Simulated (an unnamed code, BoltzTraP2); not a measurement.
**Band extrema and thermoelectric coefficients of MgSnTe2 (invented, CuAu-ordered zincblende type)**

How do electrons and holes move in MgSnTe2 (invented, CuAu-ordered zincblende type)? Find the band edges, their curvature and the transport coefficients against doping.

Program: the unnamed code. Level of theory: DFT PBE, scalar-relativistic, plane waves, PAW. Results are calculated unless marked as measured.

This is a report of a sequence of runs, with most program output left out.

### 1. The starting structure

Symmetry: P-4m2, No. 115, tetragonal system. Conventional cell: a = 4.589 Å, b = 4.589 Å, c = 6.489 Å, α = 90.00°, β = 90.00°, γ = 90.00°. Nearest to Mg lie 4 Te at 2.81 Å. Sn has 4 Te at 2.81 Å nearest. Nearest to Te lie 2 Mg at 2.81 Å and 2 Sn at 2.81 Å. Farther neighbours and most contacts between anions are not listed.

### 2. A first look on a coarse mesh

A coarse mesh with broad smearing shows cheaply whether there is a gap and how far the cell is from rest. The later settings follow from it.

File input.yaml:

```yaml
crystal:
  lattice:
    - [4.58871, 0.0, 0.0]
    - [0.0, 4.58871, 0.0]
    - [0.0, 0.0, 6.48942]
  atoms:
    - { symbol: Mg, position: [0.0, 0.0, 0.0] }
    - { symbol: Sn, position: [0.5, 0.5, 0.5] }
    - { symbol: Te, position: [0.0, 0.5, 0.25] }
    - { symbol: Te, position: [0.5, 0.0, 0.75] }
kpoints:
  mp_grid: { grid: [4, 4, 4] }
hamiltonian:
  xc: pbe
scf:
  occupations: { method: gaussian, width: 0.1 }
output:
  forces: true
  stress: true
  eigenvalues: true
```

Run with:

```
> dft run input.yaml --threads 2 --pin off --max-ram 5120MiB --backend cpu --events-out ev --progress --plain --runs-dir out
```

Elapsed: 3.1 s, on 2 threads of Intel Xeon 6975P-C (Granite Rapids), shared host; peak memory 0.44 GiB.

Numbers from this step:

- free energy: -21908.7710 eV
- energy at zero smearing: -21908.7656 eV
- smearing term TS: 0.01070 eV
- pressure: 7.182 GPa
- energy per atom: -5477.1914 eV
- volume per atom: 34.16 Å³
- gap on the ground-state mesh: 0 eV

Force by atom:

```tsv
atom	x (eV/Å)	y (eV/Å)	z (eV/Å)	size
Mg1	0.00	0.00	0.00	0.00
Sn2	0.00	0.00	0.00	0.00
Te3	0.00	0.00	-1.61	1.61
Te4	0.00	0.00	1.61	1.61
```

The cell starts compressed (7.2 GPa), and the mesh shows no gap.

### 3. Rough relaxation

The start is far from rest, so a rough relaxation on the coarse mesh comes first.

Edit input.yaml of step 2 so:

```diff
@@ -20 +20,6 @@
   eigenvalues: true
+relax:
+  adjacent_minimum: "off"
+  f_tol: 0.05
+  max_steps: 80
+  cell: { stress_tol: 0.5 }
```

Run time: 8.3 s. Hardware: 2 threads; peak memory 0.5 GiB; 16 s of CPU time.

Relaxation path:

```tsv
step	energy less that of the first step (eV)	largest force component (eV/Å)	pressure (GPa)	volume (Å³)
1	0.0000	1.6051	7.18	136.64
2	-0.7416	0.2268	2.65	149.37
3	-0.8438	0.0438	0.30	160.06
4*	-0.8462	0.0436	0.30	160.06
```

Relaxation steps marked * repeat the geometry before them on a plane-wave basis chosen anew for their cell, so energy and pressure can jump there.

Forces are held to the 8 operations that the run works with; a distortion that breaks them can't arise in this run.

```tsv
conventional cell, symmetrised	before	after	change
a (Å)	4.589	4.814	+4.9 %
b (Å)	4.589	4.814	+4.9 %
c (Å)	6.489	6.906	+6.4 %
volume (Å³/atom)	34.16	40.02	+17.1 %
```

The atoms that moved most (Å, as changes of fractional coordinates times the final cell):

```tsv
atom	dx	dy	dz	length
Te4	0.000	0.000	0.227	0.227
Te3	0.000	0.000	-0.227	0.227
```

Final coordinates:

```xyz
4
Lattice="4.8144 0.0000 0.0000 0.0000 4.8144 0.0000 0.0000 0.0000 6.9056" Properties=species:S:1:pos:R:3 pbc="T T T"
Mg    0.0000    0.0000    0.0000
Sn    2.4072    2.4072    3.4528
Te    0.0000    2.4072    1.4995
Te    2.4072    0.0000    5.4061
```

A gap read on the k-mesh alone can miss the band edges.

This step gave:

* free energy: -21909.6172 eV
* pressure: 0.2983 GPa
* energy per atom: -5477.4043 eV
* volume per atom: 40.02 Å³
* VBM k: -0.5, -0.5, -0.5
* CBM k: -0.5, -0.5, 0
* gap on the ground-state mesh: 0.4213 eV
* direct gap on the ground-state mesh: 1.056 eV

The relaxation ends with a largest force component of 0.044 eV/Å and a pressure of 0.30 GPa.

### 4. Relaxing the structure

Gaps and masses hang on the geometry, which is therefore relaxed at this level first.

File input.yaml:

```yaml
crystal:
  lattice:
    - [4.8143898982, 0.0, 0.0]
    - [0.0, 4.8143898982, 0.0]
    - [0.0, 0.0, 6.9055921954]
  atoms:
    - { symbol: Mg, position: [0.0, 0.0, 0.0] }
    - { symbol: Sn, position: [0.5, 0.5, 0.5] }
    - { symbol: Te, position: [0.0, 0.5, 0.2171428788] }
    - { symbol: Te, position: [0.5, 0.0, 0.7828571212] }
kpoints:
  mp_grid: { grid: [8, 8, 6] }
hamiltonian:
  xc: pbe
scf:
  occupations: { method: gaussian, width: 0.02 }
output:
  forces: true
  stress: true
  eigenvalues: true
  write_density: true
  write_potential: true
  elf: true
  volumetric_format: npy
relax:
  adjacent_minimum: "off"
  f_tol: 0.005
  max_steps: 80
  cell: { stress_tol: 0.05 }
```

Wall time 45 s (2 threads); peak memory 0.66 GiB; 89 s of CPU time.

Relaxation path:

```tsv
step	energy less that of the first step (eV)	largest force component (eV/Å)	pressure (GPa)	volume (Å³)
1	0.0000	0.0393	0.33	160.06
2	-0.0022	0.0291	-0.05	162.08
3	-0.0028	0.0029	-0.04	162.01
4	-0.0033	0.0141	-0.01	161.81
5	-0.0035	0.0006	0.00	161.69
6*	-0.0036	0.0006	0.00	161.69
```

Relaxation steps marked * repeat the geometry before them on a plane-wave basis chosen anew for their cell, so energy and pressure can jump there.

Forces are held to the 8 operations that the run works with; a distortion that breaks them can't arise in this run.

```tsv
conventional cell, symmetrised	before	after	change
a (Å)	4.814	4.793	-0.4 %
b (Å)	4.814	4.793	-0.4 %
c (Å)	6.906	7.037	+1.9 %
volume (Å³/atom)	40.02	40.42	+1.0 %
```

Numbers from this step:

```yaml
free_energy: -21909.6168 eV
pressure: -4.46e-5 GPa
energy_per_atom: -5477.4042 eV
volume_per_atom: 40.42 Å³
gap_on_the_ground_state_mesh: 0.5200 eV
direct_gap_on_the_ground_state_mesh: 1.073 eV
```

Electrostatic potential energy in the ac plane at fractional y = 0.000, with atoms of Mg and Te within 0.2 Å of it. With pseudopotentials it is smooth inside the atoms' cores, unlike the true potential.

Ten even steps from '_' (-31 eV) to '@' (10 eV), each cell a mean:
```
____++##%%%%%%##%%%%%%##--__
::==##%%%%**====++##%%##**--
####%%%%**==##%%**==##%%%%##
%%%%%%%%++##@@@@@@++**%%%%%%
@@@@@@%%==##@@@@@@++**%%@@@@
@@@@@@%%**++%%@@##==##@@@@@@
@@@@@@@@%%++======**%%@@@@@@
@@@@@@@@@@%%####%%%%@@@@@@@@
@@@@@@@@@@@@@@@@@@@@@@@@@@@@
@@@@@@@@@@@@@@@@@@@@@@@@@@@@
@@@@@@@@@@@@@@@@@@@@@@@@@@@@
@@@@@@@@@@@@@@@@@@@@@@@@@@@@
@@@@@@@@@@@@@@@@@@@@@@@@@@@@
@@@@@@@@@@@@@@@@@@@@@@@@@@@@
@@@@@@@@@@@@@@@@@@@@@@@@@@@@
@@@@@@@@@@@@@@@@@@@@@@@@@@@@
##%%%%@@@@@@@@@@@@@@@@@@%%%%
==**##%%@@@@@@@@@@@@@@%%##++
__..++%%@@@@@@@@@@@@%%##==__
____==##%%@@@@@@@@@@%%**..__
```
Columns run along a (4.8 Å; values clipped at the 3rd and 97th percentile), rows up along c (7.0 Å). Atoms in or near the plane, at fractional coordinates: Mg at (0.00, 0.00), Te at (0.50, 0.78).

ELF in the ac plane at fractional y = 0.000, with atoms of Mg and Te within 0.2 Å of it. It is the smooth field of the valence electrons, not physical close to the nuclei.

Ten even steps from '0' (0.00) to '9' (0.81), each cell a mean:
```
44149987898124
32289765689512
01698532469940
14897300158972
14786300147862
02687521367751
01477765678630
00257877776410
00124677654200
00001233321000
00000001000000
00000000000000
00000000000000
00000000000000
00000000000000
11100000000011
00000000000000
10001111111001
43102344331024
34216777774034
```
Columns run along a (4.8 Å), rows up along c (7.0 Å). Atoms in or near the plane, at fractional coordinates: Mg at (0.00, 0.00), Te at (0.50, 0.78).

Valence density in the ac plane at fractional y = 0.000, with atoms of Mg and Te within 0.2 Å of it. It is the smooth field of the valence electrons, not physical close to the nuclei.

Ten steps, logarithmic in the rise over the least value, from '0' (0 e/Å³) to '9' (25 e/Å³), each cell a mean:
```
86211111111147
42111233221113
00112466532100
00012588742100
00012588742100
00012466531000
00001233221000
00000111110000
00000000000000
00000000000000
00000000000000
00000000000000
00000000000000
00000000000000
00000000000000
00000000000000
00000000000000
21000000000001
75100000000026
97200000000058
```
Columns run along a (4.8 Å), rows up along c (7.0 Å). Atoms in or near the plane, at fractional coordinates: Mg at (0.00, 0.00), Te at (0.50, 0.78).

### 5. Tighter thresholds

The runs that follow take small differences, which need a base closer to rest than an ordinary relaxation gives.

File input.yaml:

```yaml
crystal:
  lattice:
    - [4.793317422, 0.0, 0.0]
    - [0.0, 4.793317422, 0.0]
    - [0.0, 0.0, 7.0372987691]
  atoms:
    - { symbol: Mg, position: [0.0, 0.0, 0.0] }
    - { symbol: Sn, position: [0.5, 0.5, 0.5] }
    - { symbol: Te, position: [0.0, 0.5, 0.2168625354] }
    - { symbol: Te, position: [0.5, 0.0, 0.7831374646] }
kpoints:
  mp_grid: { grid: [8, 8, 6] }
hamiltonian:
  xc: pbe
scf:
  occupations: { method: fixed }
output:
  forces: true
  stress: true
  eigenvalues: true
relax:
  adjacent_minimum: "off"
  f_tol: 0.001
  max_steps: 60
  cell: { stress_tol: 0.01 }
```

Wall time 38 s (2 threads); peak memory 0.64 GiB.

Step by step:

```tsv
step	energy less that of the first step (eV)	largest force component (eV/Å)	pressure (GPa)	volume (Å³)
1	0.0000	0.0006	0.00	161.69
2	0.0000	0.0002	0.00	161.69
3	0.0000	0.0012	0.00	161.67
4	0.0000	0.0003	0.00	161.67
5*	0.0000	0.0003	0.00	161.67
```

Relaxation steps marked * repeat the geometry before them on a plane-wave basis chosen anew for their cell, so energy and pressure can jump there.

The run keeps the 8 symmetry operations that it works with, so distortions that break them were not tested.

```tsv
conventional cell, symmetrised	before	after	change
a (Å)	4.793	4.790	-0.1 %
b (Å)	4.793	4.790	-0.1 %
c (Å)	7.037	7.047	+0.1 %
volume (Å³/atom)	40.42	40.42	-0.0 %
```

Final coordinates:

```cif
data_structure
_symmetry_space_group_name_H-M 'P 1'
_symmetry_Int_Tables_number 1
_cell_length_a 4.7897
_cell_length_b 4.7897
_cell_length_c 7.0471
_cell_angle_alpha 90.000
_cell_angle_beta 90.000
_cell_angle_gamma 90.000
_cell_volume 161.67
loop_
_atom_site_label
_atom_site_type_symbol
_atom_site_fract_x
_atom_site_fract_y
_atom_site_fract_z
_atom_site_occupancy
Mg1 Mg 0.00000 0.00000 0.00000 1
Sn2 Sn 0.50000 0.50000 0.50000 1
Te3 Te 0.00000 0.50000 0.21689 1
Te4 Te 0.50000 0.00000 0.78311 1
```

This step gave:

```yaml
pressure: 3.85e-6 GPa
gap_on_the_ground_state_mesh: 0.5253 eV
```

The cell shrank by 0.0 % in volume.

### 6. Band mesh and path

Transport needs the bands over the whole zone. They are solved at fixed density on 12×12×8 points, with empty bands.

File input.yaml:

```yaml
crystal:
  lattice:
    - [4.7896742238, 0.0, 0.0]
    - [0.0, 4.7896742238, 0.0]
    - [0.0, 0.0, 7.0471064295]
  atoms:
    - { symbol: Mg, position: [0.0, 0.0, 0.0] }
    - { symbol: Sn, position: [0.5, 0.5, 0.5] }
    - { symbol: Te, position: [0.0, 0.5, 0.2168906222] }
    - { symbol: Te, position: [0.5, 0.0, 0.7831093778] }
kpoints:
  mp_grid: { grid: [8, 8, 6] }
  band_path:
    path:
      - [[0.0, 0.0, 0.0], [0.0, 0.5, 0.0], [0.5, 0.5, 0.0], [0.0, 0.0, 0.0], [0.0, 0.0, 0.5], [0.0, 0.5, 0.5], [0.5, 0.5, 0.5], [0.0, 0.0, 0.5]]
      - [[0.0, 0.5, 0.0], [0.0, 0.5, 0.5]]
      - [[0.5, 0.5, 0.0], [0.5, 0.5, 0.5]]
    npoints: 8
hamiltonian:
  xc: pbe
scf:
  occupations: { method: gaussian, width: 0.01 }
  n_extra_bands: 10
output:
  eigenvalues: true
  boltztrap: { nscf_kmesh: [12, 12, 8] }
checkpoint:
  read: start.run
  write: ck
  compress: false
  write_wavefunctions: false
  write_every: 100000
```

It took 25 s on 2 threads; peak memory 0.73 GiB; 49 s of CPU time.

This step gave:

* free energy: -21909.6169 eV
* gap on the ground-state mesh: 0.5254 eV

Electronic bands along the path, in eV, zero at the Fermi level of the run; v1 is the highest filled band, c1 the lowest empty one:

```tsv
point	v4	v3	v2	v1	c1	c2	c3	c4
Γ	-2.31	-2.29	-1.88	-1.88	0.66	1.23	1.43	1.43
halfway	-2.85	-2.68	-1.98	-0.97	0.99	1.58	1.61	2.09
X	-3.43	-2.42	-2.32	-0.59	1.60	1.67	1.79	2.15
halfway	-3.33	-3.08	-2.81	-0.85	0.86	0.92	2.73	2.86
M	-3.23	-3.23	-2.90	-1.52	0.26	0.26	2.04	3.95
halfway	-3.43	-2.75	-2.60	-0.74	0.71	1.71	2.25	3.10
Γ	-2.31	-2.29	-1.88	-1.88	0.66	1.23	1.43	1.43
halfway	-2.93	-2.12	-2.12	-1.31	0.57	1.48	1.73	1.73
Z	-2.59	-2.56	-2.56	-0.76	0.31	1.85	2.05	2.05
halfway	-2.72	-2.48	-2.45	-1.13	0.97	1.60	1.78	2.22
R	-2.46	-2.38	-2.31	-1.94	0.50	1.48	2.11	2.49
halfway	-3.21	-2.93	-2.63	-0.80	1.09	1.24	2.79	3.05
A	-3.43	-3.43	-3.18	-0.26	1.52	1.52	2.44	3.06
halfway	-3.35	-2.66	-2.35	-0.80	0.84	1.84	2.22	3.55
Z	-2.59	-2.56	-2.56	-0.76	0.31	1.85	2.05	2.05
jump to X	-3.43	-2.42	-2.32	-0.59	1.60	1.67	1.79	2.15
halfway	-2.91	-2.40	-2.31	-1.18	1.04	1.63	1.88	2.35
R	-2.46	-2.38	-2.31	-1.94	0.50	1.48	2.11	2.49
jump to M	-3.23	-3.23	-2.90	-1.52	0.26	0.26	2.04	3.95
halfway	-3.34	-3.34	-3.03	-0.92	0.75	0.75	2.54	3.22
A	-3.43	-3.43	-3.18	-0.26	1.52	1.52	2.44	3.06
```

On this path the gap is indirect, 0.53 eV, with the valence top at A and the conduction bottom at M. The least direct gap is 1.07 eV.

### 7. Locating the extrema

An extremum need not lie on a mesh point. Small steps around each candidate give slope and curvature, and a Newton step moves towards the true extremum.

input.yaml, the sections that differ from step 6:

```yaml
kpoints:
  mp_grid: { grid: [8, 8, 6] }
output:
  eigenvalues: true
  eigenstates:
    kpoints:
      - [0.083333333, -0.5, 0.0]
      - [0.125, -0.5, 0.0]
      - [0.083333333, -0.458333333, 0.0]
      - [0.083333333, -0.5, 0.061304678]
      - [0.112796116, -0.470537217, 0.0]
      - [0.112796116, -0.529462783, 0.0]
      - [0.112796116, -0.5, 0.043348953]
      - [0.112796116, -0.5, -0.043348953]
      - [0.083333333, -0.470537217, 0.043348953]
      - [0.083333333, -0.470537217, -0.043348953]
      - [0.041666667, -0.5, 0.0]
      - [0.083333333, -0.541666667, 0.0]
      - [0.083333333, -0.5, -0.061304678]
      - [0.053870551, -0.529462783, 0.0]
      - [0.053870551, -0.470537217, 0.0]
      - [0.053870551, -0.5, -0.043348953]
      - [0.053870551, -0.5, 0.043348953]
      - [0.083333333, -0.529462783, -0.043348953]
      - [0.083333333, -0.529462783, 0.043348953]
# crystal, hamiltonian, scf, checkpoint: as in step 6
```

Elapsed: 9 s, on 2 threads; peak memory 0.62 GiB.

### 8. Locating the extrema

input.yaml, the sections that differ from step 7:

```yaml
output:
  eigenvalues: true
  eigenstates:
    kpoints:
      - [0.112005957, -0.5, 0.0]
      - [0.125894846, -0.5, 0.0]
      - [0.112005957, -0.486111111, 0.0]
      - [0.112005957, -0.5, 0.020434893]
      - [0.121826885, -0.490179072, 0.0]
      - [0.121826885, -0.509820928, 0.0]
      - [0.121826885, -0.5, 0.014449651]
      - [0.121826885, -0.5, -0.014449651]
      - [0.112005957, -0.490179072, 0.014449651]
      - [0.112005957, -0.490179072, -0.014449651]
      - [0.098117069, -0.5, 0.0]
      - [0.112005957, -0.513888889, 0.0]
      - [0.112005957, -0.5, -0.020434893]
      - [0.10218503, -0.509820928, 0.0]
      - [0.10218503, -0.490179072, 0.0]
      - [0.10218503, -0.5, -0.014449651]
      - [0.10218503, -0.5, 0.014449651]
      - [0.112005957, -0.509820928, -0.014449651]
      - [0.112005957, -0.509820928, 0.014449651]
# crystal, kpoints, hamiltonian, scf, checkpoint: as in step 7
```

Wall time 8.9 s (2 threads); peak memory 0.61 GiB.

### 9. Curvature at the band edges

The curvature is taken from levels at small steps around each extremum, in 13 directions and at two step lengths.

input.yaml, the sections that differ from step 8:

```yaml
output:
  eigenvalues: true
  eigenstates:
    kpoints:
      - [-0.5, -0.5, 0.0]
      - [-0.493901597, -0.5, 0.0]
      - [-0.5, -0.493901597, 0.0]
      - [-0.5, -0.5, 0.008972655]
      - [-0.495687778, -0.495687778, 0.0]
      - [-0.495687778, -0.504312222, 0.0]
      - [-0.495687778, -0.5, 0.006344625]
      - [-0.495687778, -0.5, -0.006344625]
      [... 257 more points cut here ...]
# crystal, kpoints, hamiltonian, scf, checkpoint: as in step 8
```

Wall time 35 s (2 threads); peak memory 1 GiB; 69 s of CPU time.

This step gave:

- gap: 0.5254 eV
- least direct gap at the extrema: 1.073 eV

Principal masses from central differences at 0.008 and 0.03 1/Å; none where several bands meet, where no mass tensor could be fitted or where the gap at the point is too small for a parabola. Band extrema:

```tsv
band	point	k1	k2	k3	valleys in the zone	degeneracy	E - E_VBM (eV)	direct gap there (eV)	m1 (m_e)	m2 (m_e)	m3 (m_e)	DOS mass of one valley (m_e)	conductivity mass (m_e)	non-parabolicity (1/eV)
conduction	M	-0.5	-0.5	0	1	2	0.5254	1.78	-	-	-	-	-	-
conduction	Z	0	0	-0.5	1	1	0.5767	1.073	0.313	0.313	0.384	0.335	0.334	-
conduction	R	0	-0.5	-0.5	2	1	0.7636	2.445	0.284	0.373	0.562	0.39	0.376	-
valence	A	-0.5	-0.5	-0.5	1	1	0	1.784	0.201	0.674	0.674	0.45	0.378	-
valence	(0.11,-0.5,0)	0.107	-0.5	0	4	1	-0.2782	1.873	0.291	0.481	1.44	0.586	0.483	-
```

Cartesian directions of the cell. Directional masses, by row:

```tsv
band	point	branch from the edge	offset from the edge (eV)	m along 100 (m_e)	m along 010 (m_e)	m along 001 (m_e)	m along 110 (m_e)	m along 101 (m_e)	m along 011 (m_e)	m along 111 (m_e)
conduction	M	1	0	0.549	0.549	0.355	1.07	0.431	0.431	0.64
conduction	M	2	0	0.529	0.529	0.355	0.361	0.425	0.425	0.359
conduction	Z	1	0	0.313	0.313	0.384	0.313	0.345	0.345	0.334
conduction	R	1	0	0.373	0.562	0.284	0.448	0.322	0.377	0.376
valence	A	1	0	0.674	0.674	0.201	0.675	0.31	0.31	0.378
valence	(0.11,-0.5,0)	1	0	0.481	1.43	0.291	0.724	0.362	0.483	0.482
```

The refined gap is 0.525 eV, within a few meV of the value on the ground-state mesh. Spin–orbit coupling is left out, and with these heavy atoms it can move the edges and change the masses.

(Continued in part 2 of 2.)

[Launcher and loader lines and one remark on files are left out of these logs.]

[Logs are printed without paths, hosts, clocks, repeated set-up lines and the standing remarks that a program may print on its own settings, such as how far it seeks lower states.]

[Hosts, paths, dates, database ids (printed as entryN), source tags and the programs' standing remarks are cut or masked in the printed files.]
